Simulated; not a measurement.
# Bands, cutoff and cost in G0W0 for ZnIF (1T monolayer (Janus))

Wanted: a G0W0 gap for ZnIF (1T monolayer (Janus)) that is converged in bands and cutoff, or an estimate of the limit.

Program: an electronic-structure code. Level of theory: G0W0 on PBE, plane waves, PAW. Results are calculated unless marked as measured.

Most raw output is cut from this account.

## (1) The starting structure

The cell holds 3 atoms: 1 Zn, 1 F and 1 I. Cell: a = 3.754 Å, b = 3.754 Å, c = 28.200 Å, α = 90.0°, β = 90.0°, γ = 120.0°. Vacuum lies along c.

The structure was relaxed with PBE. The runs that relaxed it are not among those shown. Spin-orbit coupling is left out unless a step names it. The default PAW set here is soft_2. Its files were made with PBE. The Coulomb interaction is cut off across the vacuum.

## (2) 75 empty bands, screening to 21 eV

G0W0 replaces the xc potential by the self-energy, built once from these orbitals. Only a window of levels is corrected, while the sums run over the empty bands that the input names.

File input.yaml:

```yaml
crystal:
  lattice:
    - [3.7535973276, 0.0, 0.0]
    - [-1.8767986638, 3.2507106413, 0.0]
    - [0.0, 0.0, 28.2]
  atoms:
    - { symbol: Zn, position: [0.0, 0.0, 0.5154609544] }
    - { symbol: F, position: [0.3333333333, 0.6666666667, 0.5444144043] }
    - { symbol: I, position: [0.6666666667, 0.3333333333, 0.4555855957] }
  periodic: [true, true, false]
kpoints:
  mp_grid: { grid: [6, 6, 1] }
hamiltonian:
  xc: pbe
scf:
  occupations: { method: fixed }
gw:
  n_empty_bands: 75
  ecut_chi: 21.0
  qp_bands: [v2, c2]
  qp_kpoints: band_edges
  screening: { model: contour_deformation }
```

Started as:

```bash
$ dft run input.yaml --threads 4 --pin off --max-ram 13824MiB --backend cpu --events-out ev --progress --plain --runs-dir out
```

Wall time 20 s (4 threads of Arm Neoverse V1, shared host); peak memory 0.93 GiB.

Numbers from this step:

| Item | Value |
| --- | --- |
| bands summed | 93 |
| plane waves in the screening matrix | 87 |
| q-points in the mesh | 36 |
| G0W0 gap on the mesh | 3.183 eV |
| k of the valence top | 0, 0, 0 |
| k of the conduction bottom | 0, 0, 0 |
| starting gap on the mesh | 1.414 eV |
| Z at the valence top | 0.7823 |
| Z at the conduction bottom | 0.8061 |
| least direct G0W0 gap on the computed points | 3.183 eV |

The gap on the mesh goes from 1.41 eV to 3.18 eV, a correction of +1.77 eV. The program marks an edge row as in doubt. Between the two edge states, bare exchange in place of the xc potential would open the gap by 6.60 eV, and correlation takes back 4.83 eV.

## (3) 212 empty bands, screening to 42 eV

Another rung: the empty bands reach about as high as the screening cutoff, so the two stay in balance.

input.yaml: that of step 2 with these lines changed.

```diff
@@ -17,4 +17,4 @@
 gw:
-  n_empty_bands: 75
-  ecut_chi: 21.0
+  n_empty_bands: 212
+  ecut_chi: 42.0
   qp_bands: [v2, c2]
```

The job ended after 63 s (4 threads; peak memory 2 GiB; 4 min of CPU time).

Numbers from this step:

* bands summed: 230
* plane waves in the screening matrix: 179
* q-points in the mesh: 36
* G0W0 gap on the mesh: 3.228 eV
* k of the valence top: 0, 0, 0
* k of the conduction bottom: 0, 0, 0
* starting gap on the mesh: 1.414 eV
* Z at the valence top: 0.7744
* Z at the conduction bottom: 0.8029
* least direct G0W0 gap on the computed points: 3.228 eV

Against the run with 6×6×1 mesh, 75 empty bands, screening to 21 eV, the gap moves by +0.04 eV.

## (4) 457 empty bands, screening to 70 eV

input.yaml: that of step 3 with these lines changed.

```diff
@@ -16,5 +16,6 @@
   occupations: { method: fixed }
+  convergence: { dr2_threshold: 1.0e-10 }
 gw:
-  n_empty_bands: 212
-  ecut_chi: 42.0
+  n_empty_bands: 457
+  ecut_chi: 70.0
   qp_bands: [v2, c2]
```

The job ended after 5 min (4 threads; peak memory 4.7 GiB; 20 min of CPU time).

Numbers from this step:

| Quantity | Value |
| --- | --- |
| bands summed | 475 |
| plane waves in the screening matrix | 501 |
| G0W0 gap on the mesh | 3.324 eV |
| k of the valence top | 0, 0, 0 |
| k of the conduction bottom | 0, 0, 0 |
| starting gap on the mesh | 1.414 eV |
| least direct G0W0 gap on the computed points | 3.324 eV |

Against the run with 6×6×1 mesh, 212 empty bands, screening to 42 eV, the gap moves by +0.10 eV.

## (5) 840 empty bands, screening to 105 eV

input.yaml: that of step 4 with these lines changed.

```diff
@@ -16,6 +16,5 @@
   occupations: { method: fixed }
-  convergence: { dr2_threshold: 1.0e-10 }
 gw:
-  n_empty_bands: 457
-  ecut_chi: 70.0
+  n_empty_bands: 840
+  ecut_chi: 105.0
   qp_bands: [v2, c2]
```

The job ended after 20 min (4 threads; peak memory 9.8 GiB; 78 min of CPU time).

Numbers from this step:

```
bands summed                                 : 858
plane waves in the screening matrix          : 845
G0W0 gap on the mesh                         : 3.383 eV
k of the valence top                         : 0, 0, 0
k of the conduction bottom                   : 0, 0, 0
starting gap on the mesh                     : 1.414 eV
least direct G0W0 gap on the computed points : 3.383 eV
```

Against the run with 6×6×1 mesh, 457 empty bands, screening to 70 eV, the gap moves by +0.06 eV.

## (6) Changing the k mesh: 3×3×1 mesh, 212 empty bands, screening to 42 eV

A second mesh at equal bands and cutoff isolates the sampling error. Bands and cutoff differ from the step before, so it is read against an earlier run that matches them.

input.yaml: that of step 5 with these lines changed.

```diff
@@ -11,3 +11,3 @@
 kpoints:
-  mp_grid: { grid: [6, 6, 1] }
+  mp_grid: { grid: [3, 3, 1] }
 hamiltonian:
@@ -17,4 +17,4 @@
 gw:
-  n_empty_bands: 840
-  ecut_chi: 105.0
+  n_empty_bands: 212
+  ecut_chi: 42.0
   qp_bands: [v2, c2]
```

Run time: 17 s. Hardware: 4 threads; peak memory 1.5 GiB.

Numbers from this step:

| Property | Result |
| --- | --- |
| bands summed | 230 |
| plane waves in the screening matrix | 179 |
| G0W0 gap on the mesh | 2.695 eV |
| k of the valence top | 0, 0, 0 |
| k of the conduction bottom | 0, 0, 0 |
| starting gap on the mesh | 1.370 eV |
| least direct G0W0 gap on the computed points | 2.695 eV |

Against the run with 6×6×1 mesh, 212 empty bands, screening to 42 eV, the gap moves by −0.53 eV, while the start moved by −0.04 eV.

## (7) Changing the k mesh: 9×9×1 mesh, 212 empty bands, screening to 42 eV

input.yaml: that of step 6 with these lines changed.

```diff
@@ -11,3 +11,3 @@
 kpoints:
-  mp_grid: { grid: [3, 3, 1] }
+  mp_grid: { grid: [9, 9, 1] }
 hamiltonian:
```

It took 3.6 min on 4 threads; peak memory 2 GiB.

Numbers from this step:

| Property | Result |
| --- | --- |
| bands summed | 230 |
| plane waves in the screening matrix | 179 |
| G0W0 gap on the mesh | 3.306 eV |
| k of the valence top | 0, 0, 0 |
| k of the conduction bottom | 0, 0, 0 |
| starting gap on the mesh | 1.417 eV |
| least direct G0W0 gap on the computed points | 3.306 eV |

Against the run with 3×3×1 mesh, 212 empty bands, screening to 42 eV, the gap moves by +0.61 eV, while the start moved by +0.05 eV.

## (8) The runs together

Times are wall times on 4 threads of Arm Neoverse V1, shared host, good to a factor of about two.

```csv
mesh,files,frequency,bands summed,cutoff (eV),start (eV),G0W0 (eV),time,host memory (GiB)
6×6×1,default PAW,contour deformation,93,21,1.414,3.183,20 s,0.93
6×6×1,default PAW,contour deformation,230,42,1.414,3.228,63 s,2.0
6×6×1,default PAW,contour deformation,475,70,1.414,3.324,5 min,4.7
6×6×1,default PAW,contour deformation,858,105,1.414,3.383,20 min,9.8
3×3×1,default PAW,contour deformation,230,42,1.370,2.695,17 s,1.5
9×9×1,default PAW,contour deformation,230,42,1.417,3.306,3.6 min,2.0
```

The parts of the quasiparticle energy at the two band edges (eV; QP = start + Σx + Σc − Vxc):

```csv
run,edge,start,Σx,Σc,Vxc,Z,QP
93 bands,valence top,-5.46,-19.21,2.07,-16.65,0.78,-5.95
93 bands,conduction bottom,-4.05,-7.34,-2.76,-11.38,0.81,-2.77
230 bands,valence top,-5.46,-19.21,1.84,-16.65,0.77,-6.19
230 bands,conduction bottom,-4.05,-7.34,-2.94,-11.38,0.80,-2.96
475 bands,valence top,-5.46,-19.21,1.59,-16.66,0.77,-6.44
475 bands,conduction bottom,-4.05,-7.34,-3.10,-11.38,0.80,-3.11
858 bands,valence top,-5.46,-19.21,1.41,-16.65,0.77,-6.61
858 bands,conduction bottom,-4.05,-7.34,-3.21,-11.38,0.80,-3.23
```

## (9) Results

```yaml
93_bands_21_ev: 3.183 eV
230_bands_42_ev: 3.228 eV
475_bands_70_ev: 3.324 eV
858_bands_105_ev: 3.383 eV
mesh_and_start: 6×6×1, PBE
```

From 93 to 858 bands the gap moves by +0.20 eV while the time grows 61-fold. Σc changes by −0.66 eV at the valence top and −0.46 eV at the conduction bottom, so the levels themselves move more than the gap between them. On the 3×3×1 mesh in place of 6×6×1 the gap differs by −0.53 eV, of which −0.04 eV is already in the start. On the 9×9×1 mesh in place of 6×6×1 the gap differs by +0.08 eV, of which +0.003 eV is already in the start. The mesh in the plane is coarse for a sheet; gap and any exciton binding can still move on denser ones. A d shell, filled or nearly so, lies near the gap. One-shot GW converges very slowly in bands there, not always from below, and on a semilocal start the gap tends to come out low; starts rich in exact exchange can overshoot instead. The many-body steps are scalar-relativistic: spin-orbit coupling is not in them. The program marks a band-edge row as in doubt, so the gap is less sure than its digits.

[Paths, hosts, dates, memory and timing lines, banners, echoed tables and standing remarks are left out of the program output.]

[Logs are printed without paths, hosts, clocks, repeated set-up lines and the standing remarks that a program may print on its own settings, such as how far it seeks lower states.]

[Runs of the session that timed out or met a known fault of the program may be left out.]

[Cells called generated may have been cut or substituted from an entry of the Crystallography Open Database or the Materials Project.]

[Hosts, paths, dates, database ids (printed as entryN), source tags and the programs' standing remarks are cut or masked in the printed files.]
